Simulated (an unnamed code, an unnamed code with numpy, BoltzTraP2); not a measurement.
## NaAgBr2 (invented, alpha-NaFeO2 type): electron mobility, acoustic against temperature, fitted and tested on a withheld row

System: NaAgBr2 (invented, alpha-NaFeO2 type), 1 Na, 1 Ag and 2 Br in the cell, space group R-3m. Cell as run: a = 6.984, b = 6.984, c = 6.984 Å, angles 34.5, 34.5, 34.5°, 4 atoms. From the study “NaAgBr2 (invented, alpha-NaFeO2 type): polar coupling, polarons and model mobilities”.

Method: DFT PBEsol, scalar-relativistic, plane waves, PAW (unnamed code). Settings shared by all rows: cutoff 420 eV. The relaxation-time mobilities include in-scattering, computed again from the inputs after a first pass without it. The continuum model cannot tell whether a carrier traps itself on a few atoms, as holes do in many halides and oxides. Two models stand side by side: the polaron model dresses the carrier and counts polar modes alone, while the relaxation-time model keeps the bare mass and adds acoustic and impurity scattering, so their mobilities need not agree. Hellwarth's formula also reads low where kT is well under the phonon energy, by about 3kT/2ħω. These are closed-form models on parabolic, isotropic bands, good for trends.

Models at n = N_ionised = 1e16 cm^-3; no intervalley or optical deformation scattering.

Computed values, one withheld:

```csv
temperature (K),"electron mobility, acoustic (cm²/Vs)"
100,38700
150,21100
200,?
300,7470
400,4850
500,3470
700,2100
```

Choose a law, fit it, and give the withheld electron mobility, acoustic (temperature = 200 K).

**Law.** Phonon-limited mobilities often follow a power of the temperature over a limited range, a straight line of ln μ against ln T. Only rows from 200 K up are used. In symbols, ln μ = c0 + c1 ln T, with electron mobility, acoustic in cm²/Vs.

**Fit.** Least squares on 4 rows: the means are 6.11525 for ln T and 8.30175 for ln μ; the sums about the means are Sxx = 0.384441 and Sxy = -0.575815. So c1 = Sxy/Sxx = -1.4978 and c0 = 8.30175 − c1 × 6.11525 = 17.461.

```csv
temperature (K),ln T,ln μ,computed,fit,computed − fit
300,5.7038,8.9187,7470,7464.0,6.0
400,5.9915,8.4867,4850,4851.0,-1.0
500,6.2146,8.1519,3470,3473.0,-3.0
700,6.5511,7.6497,2100,2098.0,2.0
```

The exponent is c1 = -1.5, so μ goes as T^-1.5 over this range. This recovers the T^(−3/2) law that the deformation-potential formula has built in.

**Prediction.** At temperature = 200 K, ln T = 5.2983, the fit gives ln μ = 9.5252, so the law predicts 13700.8 cm²/Vs. The computed value is 13700 cm²/Vs, 0.8 below the prediction (under 0.1 % of it). The row lies beyond the fitted rows, so this is an extrapolation.

Wall times in the study that this comes from, which may hold more runs than are used here (PBEsol, NaAgBr2, 4 atoms), all on 2 threads of Intel Xeon Platinum 8488C (Sapphire Rapids), shared host:

| program | run | k-mesh | cutoff | dense mesh | runs | wall time |
| --- | --- | --- | --- | --- | --- | --- |
| unnamed code | SCF | 6×6×6 | 420 eV | – | 2 | 1.6 to 1.7 s each |
| unnamed code | cell relaxation | 9×9×9 | 420 eV | – | 3 | 9.8 to 34 s each |
| unnamed code | SCF, dense-mesh levels and bands, from a saved state | 9×9×9 | 420 eV | 18×18×18 | 1 | 28 s |
| unnamed code | SCF and states at listed k-points, from a saved state | 9×9×9 | 420 eV | – | 1 | 11 s |
| BoltzTraP2 | BoltzTraP2 interpolation and integration | – | – | 18×18×18 | 1 | 8.1 s |
| unnamed code | relaxation of atoms and states at listed k-points | 6×6×6 | 420 eV | – | 6 | 5.3 to 13 s each |
| unnamed code | DFPT phonons | 9×9×9 | 420 eV | – | 1 | 5.8 min |

[Launcher and loader lines and one remark on files are left out of these logs.]

[Logs are printed without paths, hosts, clocks, repeated set-up lines and the standing remarks that a program may print on its own settings, such as how far it seeks lower states.]

[Hosts, paths, dates, database ids (printed as entryN), source tags and the programs' standing remarks are cut or masked in the printed files.]
